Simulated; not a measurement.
# Pt(111) with 4 thermally displaced layers, 2x2: scattering by thermal displacements

Aim: the resistivity of Pt at 80 K from frozen thermal displacements between perfect leads.

Calculated with an electronic-structure code; plane-wave DFT, PBE, PAW files; ballistic transport by layer matching (Landauer), zero bias; PAW set soft_1.

### 1. Starting point

The cell holds 40 atoms: 40 Pt. Cell: a = 5.546 Å, b = 5.546 Å, c = 22.699 Å, α = 93.5°, β = 86.5°, γ = 120.0°. It derives from Pt. Regions: lead, 24 atoms (24 Pt); scattering region, 16 atoms (16 Pt). The structure is stacked along c, and the current runs across the ab planes.

### 2. With 4 displaced layers

Each atom of 4 layers is moved at random, by amounts drawn from a normal law 0.0357 Å wide in each direction from the Debye model (240 K) at 80 K. The layers about the cell's end stay perfect and serve as the lead. Disorder leaves little or no symmetry, which makes such runs dear. Energies from -0.05 to 0.05 eV in steps of 0.05 eV are too few for the program's thermal sum, so it prints no conductance; for a metal the transmission near the Fermi level serves, at a fraction of the cost.

File input.yaml:

```yaml
crystal:
  lattice:
    - [5.5462627489, 0.0, 0.0]
    - [-2.7731313745, 4.8032044366, 0.0]
    - [1.3865656872, -0.8005340728, 22.6425228571]
  atoms:
    - { symbol: Pt, position: [0.9916666667, 0.0083333333, 0.05] }
    - { symbol: Pt, position: [0.9916666667, 0.5083333333, 0.05] }
    - { symbol: Pt, position: [0.4916666667, 0.0083333333, 0.05] }
    - { symbol: Pt, position: [0.4916666667, 0.5083333333, 0.05] }
    - { symbol: Pt, position: [0.1416666667, 0.3583333333, 0.15] }
    - { symbol: Pt, position: [0.1416666667, 0.8583333333, 0.15] }
    - { symbol: Pt, position: [0.6416666667, 0.3583333333, 0.15] }
    - { symbol: Pt, position: [0.6416666667, 0.8583333333, 0.15] }
    - { symbol: Pt, position: [0.2916666667, 0.2083333333, 0.25] }
    - { symbol: Pt, position: [0.2916666667, 0.7083333333, 0.25] }
    - { symbol: Pt, position: [0.7916666667, 0.2083333333, 0.25] }
    - { symbol: Pt, position: [0.7916666667, 0.7083333333, 0.25] }
    - { symbol: Pt, position: [0.9466187355, 0.0687628515, 0.3519312352] }
    - { symbol: Pt, position: [0.9374126555, 0.5559797819, 0.3491683797] }
    - { symbol: Pt, position: [0.4449296554, 0.0581128711, 0.3511777472] }
    - { symbol: Pt, position: [0.4356221653, 0.5699528866, 0.3498479383] }
    - { symbol: Pt, position: [0.0956387055, 0.4072185393, 0.449402208] }
    - { symbol: Pt, position: [0.0977657001, 0.9144091043, 0.4496806352] }
    - { symbol: Pt, position: [0.5934603916, 0.4132017182, 0.4486275793] }
    - { symbol: Pt, position: [0.5835619848, 0.9110931867, 0.4489425998] }
    - { symbol: Pt, position: [0.2264015966, 0.2521591973, 0.5492626559] }
    - { symbol: Pt, position: [0.2284286119, 0.7472487734, 0.5500577734] }
    - { symbol: Pt, position: [0.746771713, 0.2564049258, 0.5488274401] }
    - { symbol: Pt, position: [0.7468897164, 0.7635860391, 0.54952692] }
    - { symbol: Pt, position: [0.8991034908, 0.1160311284, 0.649673655] }
    - { symbol: Pt, position: [0.887656666, 0.6109826426, 0.6503903493] }
    - { symbol: Pt, position: [0.3941397898, 0.0986105573, 0.6489567174] }
    - { symbol: Pt, position: [0.3797927991, 0.5954768107, 0.6501993718] }
    - { symbol: Pt, position: [0.0416666667, 0.4583333333, 0.75] }
    - { symbol: Pt, position: [0.0416666667, 0.9583333333, 0.75] }
    - { symbol: Pt, position: [0.5416666667, 0.4583333333, 0.75] }
    - { symbol: Pt, position: [0.5416666667, 0.9583333333, 0.75] }
    - { symbol: Pt, position: [0.1916666667, 0.3083333333, 0.85] }
    - { symbol: Pt, position: [0.1916666667, 0.8083333333, 0.85] }
    - { symbol: Pt, position: [0.6916666667, 0.3083333333, 0.85] }
    - { symbol: Pt, position: [0.6916666667, 0.8083333333, 0.85] }
    - { symbol: Pt, position: [0.8416666667, 0.1583333333, 0.95] }
    - { symbol: Pt, position: [0.8416666667, 0.6583333333, 0.95] }
    - { symbol: Pt, position: [0.3416666667, 0.1583333333, 0.95] }
    - { symbol: Pt, position: [0.3416666667, 0.6583333333, 0.95] }
kpoints:
  mp_grid: { grid: [5, 5, 1] }
hamiltonian:
  xc: pbe
  pseudopotentials: { kind: paw, paw: { folder: soft_1 } }
scf:
  occupations: { method: fermi_dirac, width: 0.1 }
output:
  transmission:
    leads: [[0, 4]]
    kmesh: [10, 10]
    e_range: [-0.05, 0.05]
    de: 0.05
  write_potential: true
  write_density: true
  volumetric_format: npy
```

Launch:

```bash
> dft run input.yaml --threads 8 --pin off --max-ram 15360MiB --backend cpu --events-out ev --progress --plain --runs-dir out
```

Numbers of over 12 decimals in the logs are rounded to 6 here.

Log:

```text
Engine: dft, x86_64-unknown-linux-gnu
Pseudopotentials: kind: paw
Pseudopotential: Pt, paw, valence charge 18, recommended cutoff 420 eV (normal), soft_1/Pt.paw
Functional definition: PBE
  parameter kappa = 0.804
  parameter beta = 0.066725
  exchange = pbe_x(kappa = kappa, mu = beta*pi^2/3)
  correlation = pbe_c(beta = beta)
Crystal: 40 atoms, lattice volume = 603.193 Å³
Basis set: ecut = 420 eV, 11827 PW (Γ)
Bands: 432, of which v1, the nominal top of the filled ones, is band 360 counted from 1 (359 counted from 0)
Symmetry: 1 space group operations
Space group: P1 (ITA 1), of the structure as read, at distance tolerance 8.4e-5 Å
k-points: 13 of 25 (time reversal used)
Non-local potential: Pt, projectors of the file, l = 0: 3, l = 1: 2, l = 2: 2, l = 3: 1
PAW form: soft (Blöchl's): semilocal exchange-correlation on the pseudo side does not see the compensation charge
PAW one-centre angular grid: Pt, 590 points (default); XC on 64 Gauss nodes
Initial density: superposition of atomic densities (chi_scale 0.1, normalization cell)
Initial wavefunctions: pseudopotential atomic-orbital guess
Functional: x = pbe(κ = 0.804, μ = 0.219515), c = pbe(β = 0.066725)
SCF iter   1: F=—  HF=-501001.214723 eV  |F-HF|=—  |Δ(HF+E_count)|=         —  Δρ=8.57e-2  dr2=4.22e1  ethr=3.10e-3  ⟨swp⟩=4.8  Hψ=17026  notcnv=0  defer=178
preconditioner: auto → Kerker (q_TF=auto, 2.810 Å⁻¹)  [metal: Δε(μ)=0.009 eV  Ē_g=8.530 eV  σ=0.100 eV  W_gap=0.02  n_scr=246 (ndim 8)  ℏωp=30.2 eV  f_vac=0.000  D(μ)=69.04/eV (n_scr^D=920)]
SCF iter   2: F=—  HF=-500991.339838 eV  |F-HF|=—  |Δ(HF+E_count)|=    9.87e0  Δρ=4.54e-2  dr2=1.15e1  ethr=3.10e-3  ⟨swp⟩=2.8  Hψ=9368  notcnv=0  defer=484
SCF iter   3: F=—  HF=-500988.029550 eV  |F-HF|=—  |Δ(HF+E_count)|=    3.31e0  Δρ=6.54e-3  dr2=1.26e-1  ethr=1.60e-3  ⟨swp⟩=2.1  Hψ=8100  notcnv=0  defer=484
SCF iter   4: F=—  HF=-500988.045097 eV  |F-HF|=—  |Δ(HF+E_count)|=   1.55e-2  Δρ=1.08e-3  dr2=7.32e-3  ethr=1.74e-5  ⟨swp⟩=2.9  Hψ=9743  notcnv=0  defer=480
SCF iter   5: F=—  HF=-500988.045349 eV  |F-HF|=—  |Δ(HF+E_count)|=   2.52e-4  Δρ=3.52e-4  dr2=5.92e-4  ethr=1.02e-6  ⟨swp⟩=2.6  Hψ=8317  notcnv=0  defer=480
SCF iter   6: F=—  HF=-500988.045384 eV  |F-HF|=—  |Δ(HF+E_count)|=   3.46e-5  Δρ=5.44e-5  dr2=1.82e-5  ethr=8.22e-8  ⟨swp⟩=2.8  Hψ=10606  notcnv=0  defer=480
SCF iter   7: F=—  HF=-500988.044130 eV  |F-HF|=—  |Δ(HF+E_count)|=   1.25e-3  Δρ=9.78e-6  dr2=1.65e-6  ethr=2.53e-9  ⟨swp⟩=1.2  Hψ=5120  notcnv=0  defer=480
SCF iter   8: F=-500988.044130 eV  HF=-500988.044130 eV  |F-HF|=7.66e-8  |Δ(HF+E_count)|=   2.72e-8  Δρ=2.04e-6  dr2=9.51e-8  ethr=1.39e-11  ⟨swp⟩=7.9  Hψ=19271  notcnv=0
SCF 1 converged in 8 iterations: F = -500988.044130 eV  dr2 = 9.51e-8
  greatest PAW one-centre occupation: 1.000 electrons in one spin orbital (limit 2), on the Pt atom at site 16 (counted from 0), in its partial waves of l = 0
transmission: 216 of 2132 steps passed
transmission: 428 of 2132 steps passed
[...]
transmission: 2132 of 2132 steps passed
SCF converged after 8 iterations
Free energy (F): -500988.044130 eV
Harris-Foulkes:  -500988.044130 eV  (|F-HF|=7.66e-8)
Internal energy: -500985.809270 eV  (E = F + TS)
E sigma→0 (E₀):  -500986.926700 eV
Entropy (-TS):   -2.234860 eV (-55.872 meV/atom)
Fermi energy:    23.427903 eV
--- Per-component energies (eV) ---
  E_band       = -5136.132301
  E_kinetic    = 23899.681566
  E_local      = -57034.408737  (includes V_loc(G=0)·N_el)
  E_nonlocal   = 8155.052638
  E_hartree    = 21708.324266
  E_xc         = -9304.772676
  E_vxc        = -10871.592916  (∫ρ·V_xc dr)
  E_paw        = -379355.745222  (= ΣΔE_a)
  E_vpaw       = -12701.560461  (= ΣTr[D̂ρ^β])
  E_aug_tail   = 0.044563  (compensation charges beyond the density's cutoff)
  E_ewald      = -109053.985668
  E_smearing   = -2.234860  (= −TS)
  E_closure    = -0.000000  (closes the sum)
  Σ components = -500988.044130   (vs F -500988.044130, Δ=0.00e0)
--- Band table (eV; the first three rows and the last of 13) ---
  k-point 0: bands = [... 356 lower, 23.5827, 23.6202, 23.6231, 23.6619, 23.6681, 23.6765, 23.6782, 23.7317, ... 68 higher]
  k-point 1: bands = [... 356 lower, 23.4021, 23.4053, 23.4160, 23.4232, 23.4478, 23.4646, 23.4998, 23.5861, ... 68 higher]
  k-point 2: bands = [... 356 lower, 23.3207, 23.3318, 23.3985, 23.4564, 23.5171, 23.5348, 23.5402, 23.5477, ... 68 higher]
  k-point 12: bands = [... 356 lower, 23.2832, 23.3178, 23.4482, 23.4552, 23.4626, 23.4805, 23.5246, 23.5304, ... 68 higher]
--- Transmission ---
  basis      : 241 plane waves across, 41 finite elements along
  points     : 52, standing for a mesh of 10 x 10
  energies   : 3 from -0.050000 to 0.050000 eV about the Fermi level, 0.050000 eV apart; the leads are filled to 0.000000 eV, and channels, transmission and decay are at 0.000000 eV
  crystal 0  : Pt4, at the sites [0, 4], period 2.2643 Å, over 13.59 Å; its Hamiltonian steps by up to 1.5 meV
    offset         : up to 0.0000 Å between an atom of the period and one for which it stands
    channels       : 6.890000e0 a spin
    conductance    : none, the energies end too early or step too widely for 300 K: set another output.transmission.e_range or a lower de, or, where they end at an eighth of basis.ecutwfc, a higher one
  junction   : crystal 0 to crystal 0, 0.70 to 21.08 Å
    transmission   : 6.566182e0 a spin
    conductance    : none, the energies end too early or step too widely for 300 K: set another output.transmission.e_range or a lower de, or, where they end at an eighth of basis.ecutwfc, a higher one
```

Elapsed: 4.2 min, on 8 threads of Intel Xeon at 2.70GHz, shared host; peak memory 9.3 GiB.

Numbers from this step:

```
free energy                                    : -500988.0441 eV
energy at zero smearing                        : -500986.9267 eV
Fermi energy                                   : 23.43 eV
cell area                                      : 26.64 Å²
transmission per spin nearest the Fermi level  : 6.566
open channels per spin nearest the Fermi level : 6.89
step of the lead's potential                   : 1.5 meV
```

Per spin. Table of transmission, zone mean by energy, zero at the Fermi level:

```tsv
energy (eV)	transmission, zone mean
-0.0500	6.77
0.0000	6.57
0.0500	6.03
```

Per spin. Open channels, zone mean, lead against energy, zero at the Fermi level:

```tsv
energy (eV)	open channels, zone mean, lead
-0.0500	7.16
0.0000	6.89
0.0500	6.21
```

Transmission over k1 and k2. At 0.0000 eV from the Fermi level.

Ten even steps from '_' (3.00) to '@' (9.50):
```
@@##======##@@..__..
--==##++++##====____
====++%%..%%++==--..
@@==++..####..++==@@
@@####%%##::##%%####
@@@@==++..####..++==
==..--==++%%..%%++==
--____====##++++##==
@@..__..@@##======##
@@@@--==@@%%@@==--@@
```
Columns: k1 (b1) from -0.5 to 0.4; rows upwards: k2 (b2) from -0.5 to 0.4.

Open channels over k1 and k2. At 0.0000 eV from the Fermi level.

Ten even steps from '_' (3.0) to '@' (10.0):
```
@@##======##@@..__..
====##++++##====____
====++%%..%%++====..
@@==++..%%%%..++==@@
@@####%%%%::%%%%####
@@@@==++..%%%%..++==
==..====++%%..%%++==
==____====##++++##==
@@..__..@@##======##
@@@@====@@@@@@====@@
```
Columns: k1 (b1) from -0.5 to 0.4; rows upwards: k2 (b2) from -0.5 to 0.4.

Over the solved energies the transmission per spin lies between 6.03 and 6.77, out of 6.75 channels of the lead on average (up to 7.16).

### 3. With 8 displaced layers

Each atom of 8 layers is moved at random, by amounts drawn from a normal law 0.0357 Å wide in each direction from the Debye model (240 K) at 80 K. A fresh draw is used; the growth of the resistance with length is what counts.

System of this step: Pt(111) with 8 thermally displaced layers, 2x2. The cell holds 56 atoms: 56 Pt. Cell: a = 5.546 Å, b = 5.546 Å, c = 31.740 Å, α = 87.5°, β = 92.5°, γ = 120.0°. It derives from Pt. Regions: lead, 24 atoms (24 Pt); scattering region, 32 atoms (32 Pt). The structure is stacked along c, and the current runs across the ab planes.

File input.yaml:

```yaml
crystal:
  lattice:
    - [5.5462627489, 0.0, 0.0]
    - [-2.7731313745, 4.8032044366, 0.0]
    - [-1.3865656872, 0.8005340728, 31.6995319999]
  atoms:
    - { symbol: Pt, position: [0.005952381, 0.994047619, 0.0357142857] }
    - { symbol: Pt, position: [0.005952381, 0.494047619, 0.0357142857] }
    - { symbol: Pt, position: [0.505952381, 0.994047619, 0.0357142857] }
    - { symbol: Pt, position: [0.505952381, 0.494047619, 0.0357142857] }
    - { symbol: Pt, position: [0.1845238095, 0.3154761905, 0.1071428571] }
    - { symbol: Pt, position: [0.1845238095, 0.8154761905, 0.1071428571] }
    - { symbol: Pt, position: [0.6845238095, 0.3154761905, 0.1071428571] }
    - { symbol: Pt, position: [0.6845238095, 0.8154761905, 0.1071428571] }
    - { symbol: Pt, position: [0.3630952381, 0.1369047619, 0.1785714286] }
    - { symbol: Pt, position: [0.3630952381, 0.6369047619, 0.1785714286] }
    - { symbol: Pt, position: [0.8630952381, 0.1369047619, 0.1785714286] }
    - { symbol: Pt, position: [0.8630952381, 0.6369047619, 0.1785714286] }
    - { symbol: Pt, position: [0.0425786772, 0.9525814396, 0.2515607113] }
    - { symbol: Pt, position: [0.0493650696, 0.4629215091, 0.2504524592] }
    - { symbol: Pt, position: [0.5429834934, 0.9483168491, 0.2506914942] }
    - { symbol: Pt, position: [0.5390420904, 0.4451279006, 0.2503908743] }
    - { symbol: Pt, position: [0.2214482802, 0.2856537543, 0.3209340376] }
    - { symbol: Pt, position: [0.221230462, 0.7824749769, 0.3204416018] }
    - { symbol: Pt, position: [0.7237939366, 0.2788892132, 0.3219832749] }
    - { symbol: Pt, position: [0.7210294619, 0.7877225432, 0.3221102353] }
    - { symbol: Pt, position: [0.4002487779, 0.1056516265, 0.3942760569] }
    - { symbol: Pt, position: [0.4046575684, 0.5893275553, 0.3938518505] }
    - { symbol: Pt, position: [0.9012656072, 0.1006817394, 0.3917232947] }
    - { symbol: Pt, position: [0.9023196526, 0.5917049528, 0.3934957169] }
    - { symbol: Pt, position: [0.079759488, 0.9107847401, 0.463944976] }
    - { symbol: Pt, position: [0.0701441384, 0.4241489332, 0.4659914173] }
    - { symbol: Pt, position: [0.5836910341, 0.9095094147, 0.4636381256] }
    - { symbol: Pt, position: [0.5878592598, 0.4342801993, 0.4647601412] }
    - { symbol: Pt, position: [0.2522502105, 0.2462594577, 0.5356955668] }
    - { symbol: Pt, position: [0.2519836471, 0.7385152507, 0.5361504723] }
    - { symbol: Pt, position: [0.7575471659, 0.2433980402, 0.5354645895] }
    - { symbol: Pt, position: [0.7461001254, 0.7402071667, 0.5370731596] }
    - { symbol: Pt, position: [0.4281966076, 0.0545237341, 0.608645895] }
    - { symbol: Pt, position: [0.4457843715, 0.5811348619, 0.6072132672] }
    - { symbol: Pt, position: [0.9264216136, 0.0544666482, 0.6086339508] }
    - { symbol: Pt, position: [0.9478925626, 0.559495267, 0.6064140157] }
    - { symbol: Pt, position: [0.1137962836, 0.8807832023, 0.6782666876] }
    - { symbol: Pt, position: [0.1117621151, 0.3881261598, 0.6798045676] }
    - { symbol: Pt, position: [0.6165738232, 0.8938142776, 0.6780984904] }
    - { symbol: Pt, position: [0.6069860564, 0.3712825107, 0.6769382924] }
    - { symbol: Pt, position: [0.2947058537, 0.2038376105, 0.750653182] }
    - { symbol: Pt, position: [0.3002250156, 0.7180100515, 0.7509144303] }
    - { symbol: Pt, position: [0.7976674882, 0.2076343121, 0.7492134927] }
    - { symbol: Pt, position: [0.7849311755, 0.7049175677, 0.748727427] }
    - { symbol: Pt, position: [0.4702380952, 0.0297619048, 0.8214285714] }
    - { symbol: Pt, position: [0.4702380952, 0.5297619048, 0.8214285714] }
    - { symbol: Pt, position: [0.9702380952, 0.0297619048, 0.8214285714] }
    - { symbol: Pt, position: [0.9702380952, 0.5297619048, 0.8214285714] }
    - { symbol: Pt, position: [0.1488095238, 0.8511904762, 0.8928571429] }
    - { symbol: Pt, position: [0.1488095238, 0.3511904762, 0.8928571429] }
    - { symbol: Pt, position: [0.6488095238, 0.8511904762, 0.8928571429] }
    - { symbol: Pt, position: [0.6488095238, 0.3511904762, 0.8928571429] }
    - { symbol: Pt, position: [0.3273809524, 0.1726190476, 0.9642857143] }
    - { symbol: Pt, position: [0.3273809524, 0.6726190476, 0.9642857143] }
    - { symbol: Pt, position: [0.8273809524, 0.1726190476, 0.9642857143] }
    - { symbol: Pt, position: [0.8273809524, 0.6726190476, 0.9642857143] }
kpoints:
  mp_grid: { grid: [5, 5, 1] }
hamiltonian:
  xc: pbe
  pseudopotentials: { kind: paw, paw: { folder: soft_1 } }
scf:
  occupations: { method: fermi_dirac, width: 0.1 }
output:
  transmission:
    leads: [[0, 4]]
    kmesh: [10, 10]
    e_range: [-0.05, 0.05]
    de: 0.05
  write_potential: true
  write_density: true
  volumetric_format: npy
```

Log:

```text
[...]
Crystal: 56 atoms, lattice volume = 844.470 Å³
Basis set: ecut = 420 eV, 16521 PW (Γ)
Bands: 605, of which v1, the nominal top of the filled ones, is band 504 counted from 1 (503 counted from 0)
Symmetry: 1 space group operations
[...]
k-points: 13 of 25 (time reversal used)
[...]
SCF iter   1: F=—  HF=-701401.437890 eV  |F-HF|=—  |Δ(HF+E_count)|=         —  Δρ=8.56e-2  dr2=5.90e1  ethr=3.10e-3  ⟨swp⟩=4.5  Hψ=23221  notcnv=0  defer=276
[...]
SCF iter   9: F=-701383.038658 eV  HF=-701383.038658 eV  |F-HF|=8.10e-8  |Δ(HF+E_count)|=   2.61e-8  Δρ=6.53e-7  dr2=8.21e-8  ethr=9.92e-12  ⟨swp⟩=7.9  Hψ=23483  notcnv=0
SCF 1 converged in 9 iterations: F = -701383.038658 eV  dr2 = 8.21e-8
[...]
transmission: 300 of 2964 steps passed
transmission: 597 of 2964 steps passed
[...]
transmission: 2964 of 2964 steps passed
SCF converged after 9 iterations
Free energy (F): -701383.038658 eV
[...]
Internal energy: -701379.939271 eV  (E = F + TS)
E sigma→0 (E₀):  -701381.488964 eV
Entropy (-TS):   -3.099387 eV (-55.346 meV/atom)
Fermi energy:    23.426948 eV
[...]
--- Band table (eV; the first three rows and the last of 13) ---
  k-point 0: bands = [... 500 lower, 23.6150, 23.6315, 23.6382, 23.6432, 23.6465, 23.6712, 23.6802, 23.7143, ... 97 higher]
  k-point 1: bands = [... 500 lower, 23.4069, 23.4173, 23.4355, 23.4588, 23.4633, 23.4736, 23.4814, 23.5035, ... 97 higher]
  k-point 2: bands = [... 500 lower, 23.4500, 23.4575, 23.4630, 23.4686, 23.4758, 23.5187, 23.5293, 23.5402, ... 97 higher]
  k-point 12: bands = [... 500 lower, 23.3056, 23.3228, 23.3593, 23.3932, 23.4128, 23.4243, 23.4546, 23.4913, ... 97 higher]
--- Transmission ---
  basis      : 241 plane waves across, 57 finite elements along
  points     : 52, standing for a mesh of 10 x 10
[...]
channels       : 6.890000e0 a spin
[...]
junction   : crystal 0 to crystal 0, 0.70 to 30.13 Å
    transmission   : 6.111059e0 a spin
[...]
```

Wall time 8.3 min (8 threads); peak memory 8.6 GiB; 50 min of CPU time.

Numbers from this step:

| Item | Value |
| --- | --- |
| free energy | -701383.0387 eV |
| energy at zero smearing | -701381.4890 eV |
| transmission per spin nearest the Fermi level | 6.111 |
| step of the lead's potential | 4.9 meV |

Per spin. Table of transmission, zone mean by energy, zero at the Fermi level:

```tsv
energy (eV)	transmission, zone mean
-0.0500	6.31
0.0000	6.11
0.0500	5.72
```

Over the solved energies the transmission per spin lies between 5.72 and 6.31, out of 6.74 channels of the lead on average (up to 7.12).

(Part 1 of 2 ends here.)

[Logs are printed without paths, hosts, clocks, repeated set-up lines and the standing remarks that a program may print on its own settings, such as how far it seeks lower states.]

[Hosts, paths, dates, database ids (printed as entryN), source tags and the programs' standing remarks are cut or masked in the printed files.]
